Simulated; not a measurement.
# Stack of 1T-HgBr2 under 1T-TiS2, shifted by two thirds of the diagonal in a perpendicular field, part 2 of 3

Wanted: the out-of-plane response of the stack of 1T-HgBr2 under 1T-TiS2, shifted by two thirds of the diagonal. A positive field points along +c.

Plane-wave DFT, LDA, built-in PAW (the session's first sound run).

So far. Step 2 (Relaxing the slab): The lattice constant a goes from 3.427 to 3.561 Å.

**3. Single point, field 0, start network**

A sawtooth potential applies the field, turning back in the middle of the vacuum. With the dipole correction the typed value is the field outside the slab. The induced dipole is small, so the SCF threshold is tight.

The cell differs from the one that the last finished run ended in (c 49.358 → 27.567 Å).

The input, input.yaml:

```yaml
crystal:
  lattice:
    - [3.5605338022, 0.0, 0.0]
    - [-1.7802669011, 3.0835127237, 0.0]
    - [0.0, 0.0, 27.5665932968]
  atoms:
    - { symbol: Br, position: [0.6666666667, 0.3333333333, 0.3264821265] }
    - { symbol: Hg, position: [0.0, 0.0, 0.3919471554] }
    - { symbol: Br, position: [0.3333333333, 0.6666666667, 0.4577273587] }
    - { symbol: S, position: [0.3333333333, 0.6666666667, 0.5787977699] }
    - { symbol: Ti, position: [0.6666666667, 0.3333333333, 0.6262257342] }
    - { symbol: S, position: [0.0, 0.0, 0.6735178735] }
kpoints:
  mp_grid: { grid: [18, 18, 1] }
  band_path:
    path: [[0, 0, 0], [0.5, 0, 0], [0.33333333, 0.33333333, 0], [0, 0, 0]]
    npoints: 16
hamiltonian:
  xc: lda
scf:
  occupations: { method: fermi_dirac, width: 0.05 }
  convergence: { dr2_threshold: 1.0e-10 }
efield:
  axis: 3
  dipole_correction: true
  ramp_position: 0.97
  ramp_width: 0.06
  amplitude: 0
output:
  dos: { projected: true, e_range: [-6, 5] }
  bader: true
  write_potential: true
  write_density: true
  volumetric_format: npy
  elf: true
```

Command:

```
dft run input.yaml --threads 4 --pin off --max-ram 6144MiB --backend cpu --events-out ev --progress --plain --runs-dir out
```

Numbers of over 12 decimals in the logs are rounded to 6 here.

Log:

```text
[...]
Crystal: 6 atoms, lattice volume = 302.652 Å³
Basis set: ecut = 420 eV, 5859 PW (Γ)
Bands: 35, of which v1, the nominal top of the filled ones, is band 29 counted from 1 (28 counted from 0)
Symmetry: 6 space group operations
[...]
k-points: 37 of 324 (time reversal used)
[...]
SCF iter   1: F=—  HF=-23103.993282 eV  |F-HF|=—  |Δ(HF+E_count)|=         —  Δρ=4.06e-3  dr2=5.51e-2  ethr=1.77e-3  p=-0.036 e·Å  D=-2.13e-2 V/Å  ΔV_dip=0.59 eV  dr2_dipole=6.65e-3  V_vac-E_F(+/−)=6.17/5.58 eV  ⟨swp⟩=12.0  Hψ=7297  notcnv=0
efield: sawtooth ramp at fractional position 0.9700 (set: `efield.ramp_position`, or a place that a band, a saddle search or an elastic batch's reference lends), width 0.0600; the density the first Hamiltonian is built on has a dipole p = -0.036 e·Å; the dipole correction subtracts the counter field D = -2.13e-2 V/Å, which shifts the + side's vacuum level by +0.59 eV against the − side's; the planar-averaged density in the ramp window peaks in size at 1.0e-5 e/Å³
[...]
SCF iter   2: F=—  HF=-23103.987990 eV  |F-HF|=—  |Δ(HF+E_count)|=   5.29e-3  Δρ=2.98e-3  dr2=3.25e-2  ethr=9.50e-5  p=-0.017 e·Å  D=-9.89e-3 V/Å  ΔV_dip=0.27 eV  dr2_dipole=4.69e-5  V_vac-E_F(+/−)=6.07/5.79 eV  ⟨swp⟩=2.2  Hψ=2480  notcnv=0
[...]
SCF iter  13: F=-23103.982958 eV  HF=-23103.982958 eV  |F-HF|=5.09e-11  |Δ(HF+E_count)|=  2.66e-10  Δρ=9.24e-8  dr2=5.59e-11  ethr=1.00e-12  p=-0.012 e·Å  D=-7.03e-3 V/Å  ΔV_dip=0.19 eV  dr2_dipole=6.08e-13  V_vac-E_F(+/−)=6.13/5.93 eV  ⟨swp⟩=2.5  Hψ=3906  notcnv=0
SCF 1 converged in 13 iterations: F = -23103.982958 eV  dr2 = 5.59e-11
[...]
NSCF: frozen V_eff on 49 k-points
efield: sawtooth ramp at fractional position 0.9700 (kept from the solve that this one continues, or follows in the run), width 0.0600; the density the first Hamiltonian is built on has a dipole p = -0.012 e·Å; the dipole correction subtracts the counter field D = -7.03e-3 V/Å, which shifts the + side's vacuum level by +0.19 eV against the − side's; the planar-averaged density in the ramp window peaks in size at 4.7e-6 e/Å³
[...]
SCF converged after 13 iterations
Free energy (F): -23103.982958 eV
[...]
Internal energy: -23103.982743 eV  (E = F + TS)
E sigma→0 (E₀):  -23103.982851 eV
Entropy (-TS):   -0.000214 eV (-0.036 meV/atom)
Fermi energy:    -0.075509 eV
Dipole field:    D = -0.007026 V/Å  (p = -0.011751 e·Å, saw-weighted, corrected)
Work function:   Φ+ = 6.1258 eV   Φ− = 5.9321 eV
Levels:          The Fermi level and band energies are counted from a zero that moves with the ramp; work functions are not
[...]
--- Band table (eV; the first three rows and the last of 37) ---
  k-point 0: bands = [... 25 lower, -0.4060, -0.4060, -0.2912, -0.2912, 0.1898, 0.1898, 1.1013, 1.6357, ... 2 higher]
  k-point 1: bands = [... 25 lower, -0.6509, -0.5379, -0.5193, -0.4016, 0.3218, 0.3815, 1.1692, 1.7417, ... 2 higher]
  k-point 2: bands = [... 25 lower, -1.0089, -0.8266, -0.7148, -0.4822, 0.4178, 0.6781, 1.3101, 1.9743, ... 2 higher]
  k-point 36: bands = [... 25 lower, -2.4042, -2.1725, -1.6162, -1.3978, 0.5718, 1.3524, 1.3623, 1.6652, ... 2 higher]
--- Bader charges: 6 sites ---
  site symbol  charge [e]  shift [e]
     0     Br     -0.2923     0.0002
     1     Hg      0.5793     0.0003
     2     Br     -0.2810     0.0001
     3      S     -0.8520     0.0004
     4     Ti      1.6978     0.0008
     5      S     -0.8519     0.0004
  estimated error of the sums over rays = 6.5e-4 e
```

Run time: 25 s. Hardware: 4 threads of Arm Neoverse V2, shared host; peak memory 0.88 GiB.

This step gave:

```
energy at zero smearing            : -23103.9829 eV
dipole along the normal            : -0.01175 e·Å
gap along the path                 : 0.4810 eV
smallest direct gap along the path : 0.4810 eV
step between the vacuum levels     : 0.1937 eV
ionisation energy, upper face      : 6.341 eV
electron affinity, upper face      : 5.860 eV
ionisation energy, lower face      : 6.148 eV
gap, the smaller of path and mesh  : 0.4810 eV
```

Running mean over a fixed 2.7 Å (it still follows the layers) of the planar mean; the ramp of the sawtooth is left out. Electron's electrostatic potential energy less the Fermi level against z:

```
z (Å)  electron's electrostatic potential energy less the Fermi level (eV)
    4                                                                 5.93
    5                                                                 5.93
    6                                                                 5.90
    7                                                                 5.16
    8                                                                0.156
    9                                                                -3.39
   10                                                                -7.07
   11                                                                -5.60
   12                                                                -6.33
   13                                                                -1.95
   14                                                                 1.59
   15                                                                 1.11
   16                                                                -3.48
   17                                                                -6.72
   18                                                                -5.69
   19                                                                -1.06
   20                                                                 3.53
   21                                                                 5.95
   22                                                                 6.12
   23                                                                 6.13
   24                                                                 6.13
```

The density of states has structure finer than the step of the table below, so its rows give means over 0.2 eV, whole bins alone (the curve runs from -6 to 2.24 eV). Peaks (eV: height): -4.81: 14.4, -2.80: 16.0, -2.72: 11.1, -1.09: 15.3, 1.22: 14.9, 1.42: 13.8, 1.58: 12.4.

The density of states by energy, zero at the Fermi level of the run, which the smearing sets inside the gap; means over each step:

energy (eV), density of states (states/eV a cell) and a bar:
```
     -5.8        0.0 
     -5.6        1.8 ######
     -5.4        2.0 ######
     -5.2        1.3 ####
     -5.0        2.4 #######
     -4.8        4.3 #############
     -4.6        2.0 ######
     -4.4        2.8 #########
     -4.2        3.8 ############
     -4.0        6.7 #####################
     -3.8        6.1 ###################
     -3.6        2.0 ######
     -3.4        3.8 ############
     -3.2        6.9 #####################
     -3.0        5.2 ################
     -2.8        9.7 ##############################
     -2.6        5.2 ################
     -2.4        4.4 ##############
     -2.2        5.1 ################
     -2.0        4.4 #############
     -1.8        6.5 ####################
     -1.6        7.0 ######################
     -1.4        3.7 ###########
     -1.2        5.7 ##################
     -1.0        6.2 ###################
     -0.8        4.5 ##############
     -0.6        3.6 ###########
     -0.4        1.7 #####
     -0.2        0.1 
      0.0        0.0 
      0.2        0.0 
      0.4        2.9 #########
      0.6        5.6 #################
      0.8        2.2 #######
      1.0        0.8 ##
      1.2        7.7 ########################
      1.4        7.9 ########################
      1.6        4.8 ###############
      1.8        2.7 ########
      2.0        1.7 #####
```

Projected DOS per atom over height of the atomic layer and energy from the Fermi level. Layers: Br Hg Br S Ti S from below.

Values in states/eV, 22 rows by 6 columns, each cell a mean:
```
0.44 0.84 0.45 0.03 0.07 0.01
0.43 1.01 0.43 0.14 0.94 0.14
0.17 0.40 0.16 0.62 6.43 0.63
0.00 0.00 0.00 0.15 1.28 0.15
0.01 0.01 0.01 0.34 3.97 0.35
0.00 0.00 0.00 0.04 0.36 0.04
0.05 0.01 0.04 0.02 0.00 0.02
0.67 0.12 0.68 0.80 0.10 0.81
1.64 0.39 1.70 0.78 0.27 0.68
1.37 0.30 1.46 0.58 0.29 0.53
1.59 0.42 1.42 1.24 0.47 1.51
1.10 0.12 1.05 0.85 0.46 0.97
0.96 0.11 0.66 1.16 0.75 1.17
1.41 0.13 1.33 1.54 1.56 1.63
1.37 0.18 1.64 0.89 0.96 1.03
0.50 0.08 0.51 0.71 0.49 0.70
0.73 0.13 0.73 2.08 0.95 1.79
0.48 0.12 0.49 0.80 0.53 0.70
0.39 0.78 0.39 0.47 0.37 0.43
0.34 0.88 0.37 0.16 0.13 0.14
0.55 1.30 0.58 0.03 0.01 0.00
0.00 0.35 0.01 0.00 0.00 0.00
```
Columns: height of the atomic layer (Å) from 9 to 18.6 (not evenly spaced); rows upwards: energy from the Fermi level (eV) from -5.96 to 2.23.

Electronic bands along the path, in eV, zero at the Fermi level of the run, which the smearing sets inside the gap:

```
  point  band 26  band 27  band 28  band 29  band 30  band 31  band 32  band 33
      Γ    -0.33    -0.33    -0.22    -0.22     0.27     0.27     1.18     1.71
halfway    -1.52    -1.41    -0.63    -0.58     0.45     1.22     1.58     2.25
      M    -1.76    -1.72    -1.08    -0.79     0.31     1.12     1.22     1.33
halfway    -2.15    -1.84    -1.44    -1.13     0.64     1.23     1.36     1.61
      K    -2.33    -2.10    -1.54    -1.32     0.65     1.43     1.44     1.74
halfway    -1.98    -1.31    -1.18    -0.63     0.71     1.24     1.53     2.32
      Γ    -0.33    -0.33    -0.22    -0.22     0.27     0.27     1.18     1.71
```

Valence density in the ca plane at fractional y = 0.000, with atoms of Hg and S within 0.2 Å of it. It is the smooth field of the valence electrons, not physical close to the nuclei.

Values in units of 1e0 e/Å³, 5 rows by 16 columns, each cell a mean:
```
0.1 2.0 7.0 0.5 0.1 0.0 0.0 0.1 0.2 0.8 0.8 0.1 0.0 0.0 0.0 0.0
0.3 0.3 0.5 0.3 0.2 0.0 0.1 0.3 0.2 0.3 0.3 0.0 0.0 0.0 0.0 0.0
0.4 0.2 0.1 0.3 0.4 0.1 0.1 0.5 0.3 0.2 0.1 0.0 0.0 0.0 0.0 0.0
0.2 0.5 1.3 0.3 0.2 0.0 0.1 0.2 0.2 0.5 0.4 0.1 0.0 0.0 0.0 0.0
0.1 2.8 9.8 0.6 0.1 0.0 0.0 0.1 0.2 0.8 0.8 0.1 0.0 0.0 0.0 0.0
```
Columns run along c (16.0 Å, from fractional 0.31 to 0.89 of the cell), rows up along a (3.6 Å). Atoms in or near the plane, at fractional coordinates: Hg at (0.39, 0.00), S at (0.67, 0.00).

Electrostatic potential energy in the ca plane at fractional y = 0.000, with atoms of Hg and S within 0.2 Å of it. With pseudopotentials it is smooth inside the atoms' cores, unlike the true potential.

Ten even steps from '0' (-38 eV) to '9' (6 eV), each cell a mean:
```
99999999999999999999985000048999999999999998
99999999999999999999997300278999999999999988
99999999999999999999888877788899999999988888
99999999999999999988889999998888999999888777
99999999999999999988889999998888999999877767
99999999999999999998889888898889999999888877
99999999999999999999998643588999999999999888
99999999999999999999986100058999999999999998
99999999999999999999984000038999999999999998
```
Columns run along c (16.0 Å, from fractional 0.07 to 0.65 of the cell; values clipped at the 3rd and 97th percentile), rows up along a (3.6 Å). Atoms in or near the plane, at fractional coordinates: Hg at (0.39, 0.00).

ELF in the ca plane at fractional y = 0.000, with atoms of Hg and S within 0.2 Å of it. It is the smooth field of the valence electrons, not physical close to the nuclei.

Values, 5 rows by 16 columns, each cell a mean:
```
0.14 0.34 0.52 0.22 0.12 0.02 0.05 0.14 0.25 0.70 0.72 0.69 0.14 0.00 0.00 0.00
0.64 0.27 0.24 0.40 0.63 0.16 0.34 0.65 0.20 0.46 0.62 0.27 0.03 0.00 0.00 0.00
0.81 0.37 0.12 0.59 0.80 0.23 0.49 0.80 0.23 0.13 0.19 0.04 0.00 0.00 0.00 0.00
0.49 0.26 0.33 0.31 0.49 0.11 0.24 0.51 0.20 0.62 0.76 0.42 0.05 0.00 0.00 0.00
0.09 0.37 0.58 0.23 0.06 0.01 0.02 0.07 0.27 0.62 0.62 0.74 0.16 0.01 0.00 0.00
```
Columns run along c (16.0 Å, from fractional 0.31 to 0.89 of the cell), rows up along a (3.6 Å). Atoms in or near the plane, at fractional coordinates: Hg at (0.39, 0.00), S at (0.67, 0.00).

The gap is 0.48 eV, with the valence edge 6.34 eV and the conduction edge 5.86 eV under the upper vacuum level. Spin-orbit coupling, left out in this run, matters for the bands of elements this heavy.

**4. Atoms held, field 0.1 V/Å**

input.yaml: that of step 3 with these lines changed.

```diff
@@ -25,8 +25,6 @@
   dipole_correction: true
-  ramp_position: 0.97
-  ramp_width: 0.06
-  amplitude: 0
+  ramp_position: 0.9547
+  ramp_width: 0.0852
+  amplitude: 0.1
 output:
-  dos: { projected: true, e_range: [-6, 5] }
-  bader: true
   write_potential: true
@@ -34,2 +32 @@
   volumetric_format: npy
-  elf: true
```

Log:

```text
[...]
Crystal: 6 atoms, lattice volume = 302.652 Å³
Basis set: ecut = 420 eV, 5859 PW (Γ)
Bands: 35, of which v1, the nominal top of the filled ones, is band 29 counted from 1 (28 counted from 0)
Symmetry: 6 space group operations
[...]
k-points: 37 of 324 (time reversal used)
[...]
k-point 0: bands = [... 25 lower, -0.4365, -0.4365, -0.2454, -0.2454, 0.2428, 0.2428, 1.1316, 1.6188, ... 2 higher]
  k-point 1: bands = [... 25 lower, -0.6298, -0.5423, -0.4912, -0.4146, 0.3749, 0.4346, 1.2046, 1.7197, ... 2 higher]
  k-point 2: bands = [... 25 lower, -1.0381, -0.7749, -0.6694, -0.5193, 0.4709, 0.7314, 1.3532, 1.9448, ... 2 higher]
  k-point 36: bands = [... 25 lower, -2.3509, -2.1110, -1.6593, -1.4098, 0.6248, 1.4041, 1.4140, 1.6302, ... 2 higher]
[key lines of the parts left out:]
SCF converged after 15 iterations
Free energy (F): -23103.984997 eV
Fermi energy:    -0.033790 eV
Dipole field:    D = 0.031400 V/Å  (p = 0.052518 e·Å, saw-weighted, corrected)
```

Run time: 18 s. Hardware: 4 threads; peak memory 0.84 GiB.

The dipole is 0.0525 e·Å, 0.0643 e·Å from its value without field, and the gap 0.488 eV.

**5. Atoms held, field -0.1 V/Å**

input.yaml: that of step 4 with these lines changed.

```diff
@@ -27,3 +27,3 @@
   ramp_width: 0.0852
-  amplitude: 0.1
+  amplitude: -0.1
 output:
```

Log:

```text
[...]
Crystal: 6 atoms, lattice volume = 302.652 Å³
Basis set: ecut = 420 eV, 5859 PW (Γ)
Bands: 35, of which v1, the nominal top of the filled ones, is band 29 counted from 1 (28 counted from 0)
Symmetry: 6 space group operations
[...]
k-points: 37 of 324 (time reversal used)
[...]
k-point 0: bands = [... 25 lower, -0.3971, -0.3971, -0.3140, -0.3140, 0.1395, 0.1395, 1.0671, 1.6577, ... 2 higher]
  k-point 1: bands = [... 25 lower, -0.6930, -0.5642, -0.5103, -0.3703, 0.2714, 0.3309, 1.1314, 1.7674, ... 2 higher]
  k-point 2: bands = [... 25 lower, -0.9811, -0.8761, -0.7549, -0.4455, 0.3673, 0.6274, 1.2668, 2.0051, ... 2 higher]
  k-point 36: bands = [... 25 lower, -2.4303, -2.2314, -1.5741, -1.3840, 0.5215, 1.3021, 1.3132, 1.7000, ... 2 higher]
[key lines of the parts left out:]
SCF converged after 15 iterations
Free energy (F): -23103.987356 eV
Fermi energy:    -0.099905 eV
Dipole field:    D = -0.045597 V/Å  (p = -0.076264 e·Å, saw-weighted, corrected)
```

Elapsed: 18 s, on 4 threads; peak memory 0.84 GiB.

The dipole is -0.0763 e·Å, -0.0645 e·Å from its value without field, and the gap 0.454 eV.

**6. Atoms held, field 0.2 V/Å**

input.yaml: that of step 5 with these lines changed.

```diff
@@ -27,3 +27,3 @@
   ramp_width: 0.0852
-  amplitude: -0.1
+  amplitude: 0.2
 output:
```

Log:

```text
[...]
Crystal: 6 atoms, lattice volume = 302.652 Å³
Basis set: ecut = 420 eV, 5859 PW (Γ)
Bands: 35, of which v1, the nominal top of the filled ones, is band 29 counted from 1 (28 counted from 0)
Symmetry: 6 space group operations
[...]
k-points: 37 of 324 (time reversal used)
[...]
k-point 0: bands = [... 25 lower, -0.4736, -0.4736, -0.1946, -0.1946, 0.2959, 0.2959, 1.1535, 1.6079, ... 2 higher]
  k-point 1: bands = [... 25 lower, -0.6469, -0.5089, -0.5079, -0.3845, 0.4280, 0.4878, 1.2332, 1.7021, ... 2 higher]
  k-point 2: bands = [... 25 lower, -1.0611, -0.7248, -0.6224, -0.5563, 0.5240, 0.7846, 1.3923, 1.9169, ... 2 higher]
  k-point 36: bands = [... 25 lower, -2.2981, -2.0496, -1.7039, -1.4206, 0.6779, 1.4522, 1.4656, 1.5966, ... 2 higher]
[key lines of the parts left out:]
SCF converged after 15 iterations
Free energy (F): -23103.993458 eV
Fermi energy:    0.015919 eV
Dipole field:    D = 0.069760 V/Å  (p = 0.116678 e·Å, saw-weighted, corrected)
```

Wall time 18 s (4 threads); peak memory 0.84 GiB.

The dipole is 0.117 e·Å, 0.128 e·Å from its value without field, and the gap 0.490 eV.

**7. Single point, field -0.2 V/Å**

input.yaml: that of step 6 with these lines changed.

```diff
@@ -27,3 +27,3 @@
   ramp_width: 0.0852
-  amplitude: 0.2
+  amplitude: -0.2
 output:
```

Log:

```text
[...]
Crystal: 6 atoms, lattice volume = 302.652 Å³
Basis set: ecut = 420 eV, 5859 PW (Γ)
Bands: 35, of which v1, the nominal top of the filled ones, is band 29 counted from 1 (28 counted from 0)
Symmetry: 6 space group operations
[...]
k-points: 37 of 324 (time reversal used)
[...]
k-point 0: bands = [... 25 lower, -0.4254, -0.4254, -0.3012, -0.3012, 0.0914, 0.0914, 1.0304, 1.6806, ... 2 higher]
  k-point 1: bands = [... 25 lower, -0.7386, -0.6108, -0.4802, -0.3387, 0.2230, 0.2825, 1.0920, 1.7930, ... 2 higher]
  k-point 2: bands = [... 25 lower, -0.9617, -0.9232, -0.7873, -0.4120, 0.3190, 0.5789, 1.2235, 2.0342, ... 2 higher]
  k-point 36: bands = [... 25 lower, -2.4535, -2.2883, -1.5355, -1.3707, 0.4734, 1.2534, 1.2662, 1.7315, ... 2 higher]
[key lines of the parts left out:]
SCF converged after 15 iterations
Free energy (F): -23103.998223 eV
Fermi energy:    -0.112949 eV
Dipole field:    D = -0.084394 V/Å  (p = -0.141154 e·Å, saw-weighted, corrected)
```

Run time: 18 s. Hardware: 4 threads; peak memory 0.84 GiB.

The dipole is -0.141 e·Å, -0.129 e·Å from its value without field, and the gap 0.393 eV.

**8. Atoms held, field 0.35 V/Å**

input.yaml: that of step 7 with these lines changed.

```diff
@@ -25,6 +25,8 @@
   dipole_correction: true
-  ramp_position: 0.9547
-  ramp_width: 0.0852
-  amplitude: -0.2
+  ramp_position: 0.9334
+  ramp_width: 0.1277
+  amplitude: 0.35
 output:
+  dos: { projected: true, e_range: [-6, 5] }
+  bader: true
   write_potential: true
@@ -32 +34,2 @@
   volumetric_format: npy
+  elf: true
```

Log:

```text
[...]
Crystal: 6 atoms, lattice volume = 302.652 Å³
Basis set: ecut = 420 eV, 5859 PW (Γ)
Bands: 35, of which v1, the nominal top of the filled ones, is band 29 counted from 1 (28 counted from 0)
Symmetry: 6 space group operations
[...]
k-points: 37 of 324 (time reversal used)
[...]
k-point 36: bands = [... 25 lower, -2.2205, -1.9578, -1.7706, -1.4320, 0.7574, 1.4872, 1.5429, 1.5815, ... 2 higher]
--- Bader charges: 6 sites ---
  site symbol  charge [e]  shift [e]
     0     Br     -0.3095     0.0002
     1     Hg      0.5781     0.0003
     2     Br     -0.2732     0.0001
     3      S     -0.8601     0.0004
     4     Ti      1.6982     0.0008
     5      S     -0.8334     0.0004
  estimated error of the sums over rays = 6.5e-4 e
[key lines of the parts left out:]
SCF converged after 15 iterations
Free energy (F): -23104.018175 eV
Fermi energy:    0.093936 eV
Dipole field:    D = 0.127288 V/Å  (p = 0.212897 e·Å, saw-weighted, corrected)
```

Elapsed: 27 s, on 4 threads; peak memory 0.85 GiB.

The dipole is 0.213 e·Å, 0.225 e·Å from its value without field, and the gap 0.492 eV.

[end of part 2 of 3]

[Logs are printed without paths, hosts, clocks, repeated set-up lines and the standing remarks that a program may print on its own settings, such as how far it seeks lower states.]

[Hosts, paths, dates, database ids (printed as entryN), source tags and the programs' standing remarks are cut or masked in the printed files.]

[Maps of the electrostatic potential energy from the program leave out the sawtooth potential of an applied field or a dipole correction, so their vacuum need not be flat; planar profiles and work functions include it.]
